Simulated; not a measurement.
# Stack of 1T-ZrSSe under alpha-Ga2Se3 ferroelectric layer, shifted by a third of the diagonal in a perpendicular field

Aim: how the stack of 1T-ZrSSe under alpha-Ga2Se3 ferroelectric layer, shifted by a third of the diagonal screens a field along its normal, and what the field does to its bands. A positive field points along +c.

Program: an electronic-structure code. Level of theory: plane-wave DFT, PBE-D3(BJ), built-in PAW. Results are calculated unless marked as measured.

## 1. Starting point

The cell holds 8 atoms: 4 Se, 1 Zr, 1 S and 2 Ga. Cell: a = 3.790 Å, b = 3.790 Å, c = 56.822 Å, α = 90.0°, β = 90.0°, γ = 120.0°. Regions: layer 1: 1T-ZrSSe, 3 atoms (1 Se, 1 Zr and 1 S); layer 2: alpha-Ga2Se3 ferroelectric layer, 5 atoms (3 Se and 2 Ga). Vacuum lies along c.

## 2. Relaxation

The starting cell is a guess, so the in-plane lattice and the atoms are relaxed first, with the slab cut off from its images along the normal.

input.yaml reads:

```yaml
crystal:
  lattice:
    - [3.79, 0.0, 0.0]
    - [-1.895, 3.2822362803, 0.0]
    - [0.0, 0.0, 56.8224062245]
  atoms:
    - { symbol: Se, position: [0.6666666667, 0.3333333333, 0.3862912794] }
    - { symbol: Zr, position: [0.0, 0.0, 0.417523338] }
    - { symbol: S, position: [0.3333333333, 0.6666666667, 0.4444066955] }
    - { symbol: Se, position: [0.3333333333, 0.6666666667, 0.4980827047] }
    - { symbol: Ga, position: [0.6666666667, 0.3333333333, 0.5198965651] }
    - { symbol: Se, position: [0.6666666667, 0.3333333333, 0.5624853986] }
    - { symbol: Ga, position: [0.0, 0.0, 0.5917103562] }
    - { symbol: Se, position: [0.3333333333, 0.6666666667, 0.6137087206] }
  periodic: [true, true, false]
kpoints:
  mp_grid: { grid: [12, 12, 1] }
hamiltonian:
  xc: pbe
  dispersion: d3bj
scf:
  occupations: { method: fermi_dirac, width: 0.05 }
  convergence: { dr2_threshold: 1.0e-09 }
relax:
  f_tol: 0.004
  max_steps: 90
  cell: {}
output:
  write_potential: true
  write_density: true
  volumetric_format: npy
```

Started as:

```
> dft run input.yaml --threads 4 --pin off --max-ram 6144MiB --backend cpu --events-out ev --progress --plain --runs-dir out
```

Numbers of over 12 decimals in the logs are rounded to 6 here.

What it wrote:

```text
Warning: relax.cell: scf.convergence.dr2_threshold = 1e-9 eV is looser than the 1.52254303711e-10 eV advised for a relaxation that steers and ends on the stress (1e-10 eV for each atom of the cell: 8, times the square of relax.cell.stress_2d_tol = 0.05 N/m over 22.9 Å (the atoms' height at the walk's start and 5 Å past either face), 2.181e-2 GPa, over a crystal's default 0.05). What an SCF threshold leaves in a stress goes as its square root, and in the free energy as the threshold itself, and one threshold admits the most on a small cell: [figures from the program's tests cut] Set scf.convergence.dr2_threshold to 1.52254303711e-10 eV or tighter. [rest of the remark cut]
Engine: dft, x86_64-unknown-linux-gnu
Pseudopotentials: kind: paw
Pseudopotential: Se, paw, valence charge 16, recommended cutoff 420 eV (normal), Se.paw
Pseudopotential: Zr, paw, valence charge 12, recommended cutoff 420 eV (normal), Zr.paw
Pseudopotential: S, paw, valence charge 6, recommended cutoff 420 eV (normal), S.paw
Pseudopotential: Ga, paw, valence charge 13, recommended cutoff 420 eV (normal), Ga.paw
Functional definition: PBE
  parameter kappa = 0.804
  parameter beta = 0.066725
  exchange = pbe_x(kappa = kappa, mu = beta*pi^2/3)
  correlation = pbe_c(beta = beta)
Crystal: 8 atoms, lattice volume = 706.852 Å³
Basis set: ecut = 420 eV, 13857 PW (Γ), exchange–correlation on 54×54×768 points (8 copies of the dense FFT grid, shifted against one another)
Bands: 65, of which v1, the nominal top of the filled ones, is band 54 counted from 1 (53 counted from 0)
Symmetry: 6 space group operations
Space group: P3m1 (ITA 156), of the structure as read, at distance tolerance 8.9e-5 Å
k-points: 19 of 144 (time reversal used)
Non-local potential: Se, projectors of the file, l = 0: 2, l = 1: 2, l = 2: 3, l = 3: 1
Non-local potential: Zr, projectors of the file, l = 0: 3, l = 1: 2, l = 2: 2, l = 3: 2
Non-local potential: S, projectors of the file, l = 0: 2, l = 1: 2, l = 2: 2
Non-local potential: Ga, projectors of the file, l = 0: 2, l = 1: 2, l = 2: 3, l = 3: 1
PAW form: soft (Blöchl's): semilocal exchange-correlation on the pseudo side does not see the compensation charge
PAW one-centre angular grid: Se, 590 points (default); XC on 64 Gauss nodes
PAW one-centre angular grid: Zr, 590 points (default); XC on 64 Gauss nodes
PAW one-centre angular grid: S, 110 points (default); XC on 64 Gauss nodes
PAW one-centre angular grid: Ga, 590 points (default); XC on 64 Gauss nodes
Initial density: superposition of atomic densities (neutral atoms: chi_scale 0, normalization atom), corrected by the library's trained network
Initial wavefunctions: pseudopotential atomic-orbital guess
Functional: x = pbe(κ = 0.804, μ = 0.219515), c = pbe(β = 0.066725)
SCF iter   1: F=—  HF=-34536.988188 eV  |F-HF|=—  |Δ(HF+E_count)|=         —  Δρ=1.26e-3  dr2=4.26e-1  ethr=1.77e-3  ⟨swp⟩=11.7  Hψ=6184  notcnv=0  defer=17
preconditioner: auto → Resta (q_TF=auto, 1.995 Å⁻¹)  ε∞=1.8  [insulator: Δε(μ)=0.441 eV  Ē_g=11.800 eV  σ=0.050 eV  W_gap=0.97  n_scr=102 (ndim 8)  ℏωp=10.8 eV  f_vac=0.712  D(μ)=0.02/eV (n_scr^D=0)  ε∞_Penn≈1.8  vacuum switching on, ρ_ref=1.0e-2 e/Å³]
SCF iter   2: F=—  HF=-34538.506491 eV  |F-HF|=—  |Δ(HF+E_count)|=    1.52e0  Δρ=2.13e-2  dr2=2.32e2  ethr=3.95e-4  ⟨swp⟩=4.1  Hψ=2178  notcnv=0  defer=68  recentre
preconditioner: auto → LDOS  [metal: Δε(μ)=0.026 eV  Ē_g=11.223 eV  σ=0.050 eV  W_gap=0.13  n_scr=102 (ndim 8)  ℏωp=10.8 eV  f_vac=0.712  D(μ)=5.04/eV (n_scr^D=20)  β→1.0]
SCF iter   3: F=—  HF=-34536.979964 eV  |F-HF|=—  |Δ(HF+E_count)|=    1.53e0  Δρ=9.44e-4  dr2=3.31e-1  ethr=3.95e-4  ⟨swp⟩=4.0  Hψ=1939  notcnv=0  defer=32
SCF iter   4: F=—  HF=-34536.971940 eV  |F-HF|=—  |Δ(HF+E_count)|=   8.02e-3  Δρ=7.18e-4  dr2=2.34e-1  ethr=3.06e-4  ⟨swp⟩=1.4  Hψ=1467  notcnv=0  defer=40
SCF iter   5: F=—  HF=-34536.965028 eV  |F-HF|=—  |Δ(HF+E_count)|=   6.91e-3  Δρ=5.82e-4  dr2=1.68e-1  ethr=2.16e-4  ⟨swp⟩=1.9  Hψ=1472  notcnv=0  defer=43
SCF iter   6: F=—  HF=-34536.960916 eV  |F-HF|=—  |Δ(HF+E_count)|=   4.11e-3  Δρ=5.20e-4  dr2=1.22e-1  ethr=1.55e-4  ⟨swp⟩=1.6  Hψ=1307  notcnv=0  defer=43
SCF iter   7: F=—  HF=-34536.955541 eV  |F-HF|=—  |Δ(HF+E_count)|=   5.37e-3  Δρ=3.55e-4  dr2=5.99e-2  ethr=1.13e-4  ⟨swp⟩=1.9  Hψ=1216  notcnv=0  defer=43
SCF iter   8: F=—  HF=-34536.953505 eV  |F-HF|=—  |Δ(HF+E_count)|=   2.04e-3  Δρ=2.52e-4  dr2=2.47e-2  ethr=5.54e-5  ⟨swp⟩=1.8  Hψ=1525  notcnv=0  defer=52
SCF iter   9: F=—  HF=-34536.952561 eV  |F-HF|=—  |Δ(HF+E_count)|=   9.44e-4  Δρ=1.01e-4  dr2=4.14e-3  ethr=2.29e-5  ⟨swp⟩=1.6  Hψ=1285  notcnv=0  defer=52
SCF iter  10: F=—  HF=-34536.952429 eV  |F-HF|=—  |Δ(HF+E_count)|=   1.32e-4  Δρ=4.52e-5  dr2=5.19e-4  ethr=3.83e-6  ⟨swp⟩=1.9  Hψ=1517  notcnv=0  defer=52
SCF iter  11: F=—  HF=-34536.952419 eV  |F-HF|=—  |Δ(HF+E_count)|=   9.89e-6  Δρ=2.73e-5  dr2=2.25e-4  ethr=4.80e-7  ⟨swp⟩=2.2  Hψ=1410  notcnv=0  defer=52
SCF iter  12: F=—  HF=-34536.952415 eV  |F-HF|=—  |Δ(HF+E_count)|=   3.59e-6  Δρ=7.81e-6  dr2=1.36e-5  ethr=2.08e-7  ⟨swp⟩=1.3  Hψ=1204  notcnv=0  defer=52
SCF iter  13: F=—  HF=-34536.952361 eV  |F-HF|=—  |Δ(HF+E_count)|=   5.44e-5  Δρ=3.43e-6  dr2=3.01e-7  ethr=1.26e-8  ⟨swp⟩=2.0  Hψ=1429  notcnv=0  defer=52
SCF iter  14: F=—  HF=-34536.952525 eV  |F-HF|=—  |Δ(HF+E_count)|=   1.64e-4  Δρ=2.63e-6  dr2=4.12e-7  ethr=2.79e-10  ⟨swp⟩=2.9  Hψ=2209  notcnv=0  defer=52
SCF iter  15: F=—  HF=-34536.952525 eV  |F-HF|=—  |Δ(HF+E_count)|=   9.27e-9  Δρ=8.44e-7  dr2=5.00e-8  ethr=2.79e-10  ⟨swp⟩=2.4  Hψ=1497  notcnv=0  defer=52
SCF iter  16: F=—  HF=-34536.952525 eV  |F-HF|=—  |Δ(HF+E_count)|=  3.71e-10  Δρ=3.94e-7  dr2=1.52e-8  ethr=4.63e-11  ⟨swp⟩=2.6  Hψ=1630  notcnv=0  defer=52
SCF iter  17: F=—  HF=-34536.952525 eV  |F-HF|=—  |Δ(HF+E_count)|=  3.93e-10  Δρ=1.72e-7  dr2=1.72e-9  ethr=1.41e-11  ⟨swp⟩=2.0  Hψ=1754  notcnv=0  defer=52
SCF iter  18: F=-34536.952525 eV  HF=-34536.952525 eV  |F-HF|=1.63e-9  |Δ(HF+E_count)|=  4.29e-10  Δρ=7.50e-8  dr2=1.33e-10  ethr=1.00e-12  ⟨swp⟩=10.0  Hψ=8026  notcnv=0
SCF 1 converged in 18 iterations: F = -34536.952525 eV  dr2 = 1.33e-10
  greatest PAW one-centre occupation: 1.000 electrons in one spin orbital (limit 2), on the Se atom at site 7 (counted from 0), in its partial waves of l = 2
relax step   1: F+E_penalty+E_count = -34536.95252456 eV  Δ(F+E_penalty+E_count) = +0.000e0 eV  max|allowed force component| = 1.839e0 eV/Å  Δτ_max = 0.0000 Å  P = -6.141 N/m  Ω = 706.852 Å³  fix = [c, alpha, beta]  reactions: c +0.000 N/m  (18 SCF iters, accepted)
Crystal: 8 atoms, lattice volume = 699.936 Å³
[...]
relax step   4: F+E_penalty+E_count = -34537.38476079 eV  Δ(F+E_penalty+E_count) = -5.738e-3 eV  max|allowed force component| = 1.405e-1 eV/Å  Δτ_max = 0.0260 Å  P = -0.119 N/m  Ω = 693.057 Å³  energy of the carried Pulay correction = +5.223e-4 eV  fix = [c, alpha, beta]  reactions: c -0.000 N/m  (10 SCF iters, accepted)
[...]
relax step   5: F+E_penalty+E_count = -34537.38586801 eV  Δ(F+E_penalty+E_count) = -1.107e-3 eV  max|allowed force component| = 3.718e-2 eV/Å  Δτ_max = 0.0095 Å  P = +0.030 N/m  Ω = 691.306 Å³  energy of the carried Pulay correction = +5.893e-4 eV  fix = [c, alpha, beta]  reactions: c +0.000 N/m  (9 SCF iters, accepted)
[...]
relax step   6: F+E_penalty+E_count = -34537.38598263 eV  Δ(F+E_penalty+E_count) = -1.146e-4 eV  max|allowed force component| = 2.810e-2 eV/Å  Δτ_max = 0.0081 Å  P = +0.005 N/m  Ω = 691.466 Å³  energy of the carried Pulay correction = +5.831e-4 eV  fix = [c, alpha, beta]  reactions: c +0.000 N/m  (9 SCF iters, accepted)
[...]
relax step   7: F+E_penalty+E_count = -34537.38602160 eV  Δ(F+E_penalty+E_count) = -3.897e-5 eV  max|allowed force component| = 4.954e-3 eV/Å  Δτ_max = 0.0018 Å  P = +0.004 N/m  Ω = 691.399 Å³  energy of the carried Pulay correction = +5.857e-4 eV  fix = [c, alpha, beta]  reactions: c +0.000 N/m  (7 SCF iters, accepted)
[...]
relax step   8: F+E_penalty+E_count = -34537.38602201 eV  Δ(F+E_penalty+E_count) = -4.118e-7 eV  max|allowed force component| = 2.565e-4 eV/Å  Δτ_max = 0.0004 Å  P = +0.001 N/m  Ω = 691.416 Å³  energy of the carried Pulay correction = +5.851e-4 eV  fix = [c, alpha, beta]  reactions: c +0.000 N/m  (6 SCF iters, accepted)
Initial wavefunctions: pseudopotential atomic-orbital guess (no wavefunctions were taken with the density)
iter 1 solved again at ethr=9.61e-7 eV; its pass at ethr=3.10e-3 eV (dr2=1.04e-3 eV) is discarded
SCF iter   1: F=—  HF=-34537.385260 eV  |F-HF|=—  |Δ(HF+E_count)|=         —  Δρ=1.04e-5  dr2=1.95e-7  ethr=9.61e-7  ⟨swp⟩=6.2  Hψ=11293  notcnv=0
eigensolver tolerance schedule: the retry pair's looser diagonalisation over-reported the residual by 5332.84 of it (diagonalisation noise at an unbounded share of the residual, at the tolerance the schedule requests for it); recorded, not acted on — ethr = c·dr2/N_el stays at c = 1.0e-1
preconditioner: auto → LDOS  [insulator: Δε(μ)=0.172 eV  Ē_g=11.951 eV  σ=0.050 eV  W_gap=0.69  n_scr=90 (ndim 8)  ℏωp=10.9 eV  f_vac=0.714  D(μ)=0.61/eV (n_scr^D=6)  ε∞_Penn≈1.8  β→1.0]
SCF iter   2: F=—  HF=-34537.385393 eV  |F-HF|=—  |Δ(HF+E_count)|=   1.33e-4  Δρ=1.05e-5  dr2=5.21e-7  ethr=1.80e-10  ⟨swp⟩=4.8  Hψ=4147  notcnv=0
SCF iter   3: F=—  HF=-34537.385393 eV  |F-HF|=—  |Δ(HF+E_count)|=   4.81e-7  Δρ=3.22e-6  dr2=2.13e-7  ethr=1.80e-10  ⟨swp⟩=3.0  Hψ=2704  notcnv=0
SCF iter   4: F=—  HF=-34537.385393 eV  |F-HF|=—  |Δ(HF+E_count)|=   5.01e-8  Δρ=1.68e-6  dr2=1.36e-7  ethr=1.80e-10  ⟨swp⟩=2.9  Hψ=2178  notcnv=0
SCF iter   5: F=—  HF=-34537.385393 eV  |F-HF|=—  |Δ(HF+E_count)|=   1.63e-8  Δρ=4.82e-7  dr2=4.76e-9  ethr=1.26e-10  ⟨swp⟩=2.4  Hψ=1560  notcnv=0
SCF iter   6: F=-34537.385393 eV  HF=-34537.385393 eV  |F-HF|=1.46e-11  |Δ(HF+E_count)|=   1.64e-9  Δρ=2.28e-7  dr2=9.63e-10  ethr=1.00e-12  ⟨swp⟩=14.1  Hψ=10541  notcnv=0
SCF 9 converged in 6 iterations: F = -34537.385393 eV  dr2 = 9.63e-10
relax step   9: F+E_penalty+E_count = -34537.38539252 eV  Δ(F+E_penalty+E_count) = +6.295e-4 eV  max|allowed force component| = 2.460e-4 eV/Å  Δτ_max = 0.0000 Å  P = +0.004 N/m  Ω = 691.416 Å³  fix = [c, alpha, beta]  reactions: c +0.000 N/m  stress off target by 3.71e-3 N/m on what of the cell is left free  SCF on the basis re-selected at this cell (its energy is not comparable with the rows above)  (6 SCF iters)
basis re-selected at this cell: Δ(F+E_penalty+E_count) = +6.295e-4 eV, ΔP = +0.003 N/m vs the last step (what re-selecting the basis moved, of the pressure what is left beyond the Pulay correction that the steps carried, after the strain that the cell walked since its last selection, with what the two solves' SCF thresholds leave and, on support functions, any second-order correction that the steps lacked; it is no m [...]
WARN: The input density's exchange-correlation potential varies sharply where the density is thin. Do not read a vacuum level from v_tot or v_xc, or from such a field of the output density. On a cell that repeats whose density bears no net charge and no dipole along the vacuum's axis use v_es (v_loc + v_h of the components); under efield.dipole_correction with no amplitude use v_es + v_field, which holds any external [...]
SCF converged after 6 iterations
Free energy (F): -34537.385393 eV
Harris-Foulkes:  -34537.385393 eV  (|F-HF|=1.46e-11)
Internal energy: -34537.379601 eV  (E = F + TS)
E sigma→0 (E₀):  -34537.382497 eV
Entropy (-TS):   -0.005792 eV (-0.724 meV/atom)
Fermi energy:    -5.516590 eV
--- Per-component energies (eV) ---
  E_band       = -3278.327012
  E_kinetic    = 1145.236540
  E_local      = -793958.862378  (includes V_loc(G=0)·N_el)
  E_nonlocal   = -1423.815005
  E_hartree    = 395892.048952
  E_xc         = -813.704159
  E_vxc        = -786.934255  (∫ρ·V_xc dr)
  E_paw        = -15180.580443  (= ΣΔE_a)
  E_vpaw       = -38.036687  (= ΣTr[D̂ρ^β])
  E_aug_tail   = -0.002578  (compensation charges beyond the density's cutoff)
  E_ewald      = 379804.588800
  E_disp       = -2.289330  (pairwise vdW)
  E_smearing   = -0.005792  (= −TS)
  E_closure    = -0.000000  (closes the sum)
  Σ components = -34537.385393   (vs F -34537.385393, Δ=0.00e0)
--- Forces (eV/Å), atoms counted from 1 ---
  atom   1  Se     0.00000000     0.00000000    -0.00007268
  atom   2  Zr     0.00000000    -0.00000000     0.00006991
  atom   3  S      0.00000000    -0.00000000     0.00017569
  atom   4  Se    -0.00000000    -0.00000000    -0.00016528
  atom   5  Ga     0.00000000     0.00000000     0.00008396
  atom   6  Se     0.00000000    -0.00000000    -0.00006202
  atom   7  Ga     0.00000000     0.00000000    -0.00024669
  atom   8  Se     0.00000000     0.00000000     0.00021131
  max |Σ_I F_I| component: 5.80e-6 eV/Å
--- 2D stress c σ (N/m, compression-positive) ---
        0.003710      -0.000000       0.000000
       -0.000000       0.003710       0.000000
        0.000000       0.000000       0.000000
  P = ½ c Tr σ = 0.0037 N/m
--- Band table (eV; the first three rows and the last of 19) ---
  k-point 0: bands = [... 50 lower, -5.9402, -5.9402, -5.8001, -5.8001, -4.9385, -4.9385, -4.4766, -4.0114, ... 7 higher]
  k-point 1: bands = [... 50 lower, -6.4550, -6.2487, -6.0501, -5.6499, -4.8597, -4.6753, -4.1278, -3.7900, ... 7 higher]
  k-point 2: bands = [... 50 lower, -6.7411, -6.6898, -6.6248, -5.6189, -4.9300, -4.2067, -3.7719, -3.4650, ... 7 higher]
  k-point 18: bands = [... 50 lower, -8.0910, -7.8970, -7.7733, -6.2717, -4.2597, -3.7570, -3.7086, -3.4172, ... 7 higher]
  the weakly bound empty levels are not read free of the cell's end (no_gap_told)
--- Relaxed structure (8 steps of the walk, 8 accepted, 1 SCFs on fresh bases) ---
  F+E_penalty+E_count = -34537.38539252 eV   max|allowed force component| = 2.460e-4 eV/Å   (the final SCF, on the basis selected at the relaxed cell)
  cell:  # Å, volume = 691.4163 Å³
    - [3.748389, 0.0, 0]
    - [-1.874195, 3.246200, 0]
    - [0, 0, 56.8224062245]
  atoms:
    - { symbol: Se, position: [0.666667, 0.333333, 0.386274] }
    - { symbol: Zr, position: [0, 0, 0.414870] }
    - { symbol: S, position: [0.333333, 0.666667, 0.439163] }
    - { symbol: Se, position: [0.333333, 0.666667, 0.501836] }
    - { symbol: Ga, position: [0.666667, 0.333333, 0.522396] }
    - { symbol: Se, position: [0.666667, 0.333333, 0.563645] }
    - { symbol: Ga, position: [0, 0, 0.591767] }
    - { symbol: Se, position: [0.333333, 0.666667, 0.614154] }
```

It took 5.1 min on 4 threads of Intel Xeon at 2.70GHz, shared host; peak memory 1.7 GiB.

Step by step:

| step | energy less that of the first step (eV) | largest force component (eV/Å) | volume (Å³) |
| --- | --- | --- | --- |
| 1 | 0.0000 | 1.8393 | 706.85 |
| 2 | -0.3957 | 0.2704 | 699.94 |
| 3 | -0.4265 | 0.2512 | 697.30 |
| 4 | -0.4322 | 0.1405 | 693.06 |
| 5 | -0.4333 | 0.0372 | 691.31 |
| 6 | -0.4335 | 0.0281 | 691.47 |
| 7 | -0.4335 | 0.0050 | 691.40 |
| 8 | -0.4335 | 0.0003 | 691.42 |
| 9* | -0.4329 | 0.0002 | 691.42 |

Relaxation steps marked * repeat the geometry before them on a plane-wave basis chosen anew for their cell, so energy and pressure can jump there.

The run keeps the 6 symmetry operations that it works with, so distortions that break them were not tested.

| cell as run | before | after | change |
| --- | --- | --- | --- |
| a (Å) | 3.790 | 3.748 | -1.1 % |
| b (Å) | 3.790 | 3.748 | -1.1 % |

The atoms that moved most (Å, along periodic axes as changes of fractional coordinates times the final cell, across vacuum about the mean position):

| atom | dx | dy | dz | length |
| --- | --- | --- | --- | --- |
| S3 | 0.000 | 0.000 | -0.298 | 0.298 |
| Se4 | 0.000 | 0.000 | 0.213 | 0.213 |
| Zr2 | 0.000 | 0.000 | -0.151 | 0.151 |
| Ga5 | 0.000 | 0.000 | 0.142 | 0.142 |
| Se6 | 0.000 | 0.000 | 0.066 | 0.066 |
| Se8 | 0.000 | 0.000 | 0.025 | 0.025 |

The relaxed structure:

```cif
data_structure
_symmetry_space_group_name_H-M 'P 1'
_symmetry_Int_Tables_number 1
_cell_length_a 3.7484
_cell_length_b 3.7484
_cell_length_c 56.8224
_cell_angle_alpha 90.000
_cell_angle_beta 90.000
_cell_angle_gamma 120.000
_cell_volume 691.42
loop_
_atom_site_label
_atom_site_type_symbol
_atom_site_fract_x
_atom_site_fract_y
_atom_site_fract_z
_atom_site_occupancy
Se1 Se 0.66667 0.33333 0.38627 1
Zr2 Zr 0.00000 0.00000 0.41487 1
S3 S 0.33333 0.66667 0.43916 1
Se4 Se 0.33333 0.66667 0.50184 1
Ga5 Ga 0.66667 0.33333 0.52240 1
Se6 Se 0.66667 0.33333 0.56364 1
Ga7 Ga 0.00000 0.00000 0.59177 1
Se8 Se 0.33333 0.66667 0.61415 1
```

This step gave:

```
energy at zero smearing : -34537.3825 eV
```

The lattice constant a goes from 3.790 to 3.748 Å.

(Continued in part 2 of 2.)

[Logs are printed without paths, hosts, clocks, repeated set-up lines and the standing remarks that a program may print on its own settings, such as how far it seeks lower states.]

[Hosts, paths, dates, database ids (printed as entryN), source tags and the programs' standing remarks are cut or masked in the printed files.]

[Maps of the electrostatic potential energy from the program leave out the sawtooth potential of an applied field or a dipole correction, so their vacuum need not be flat; planar profiles and work functions include it.]
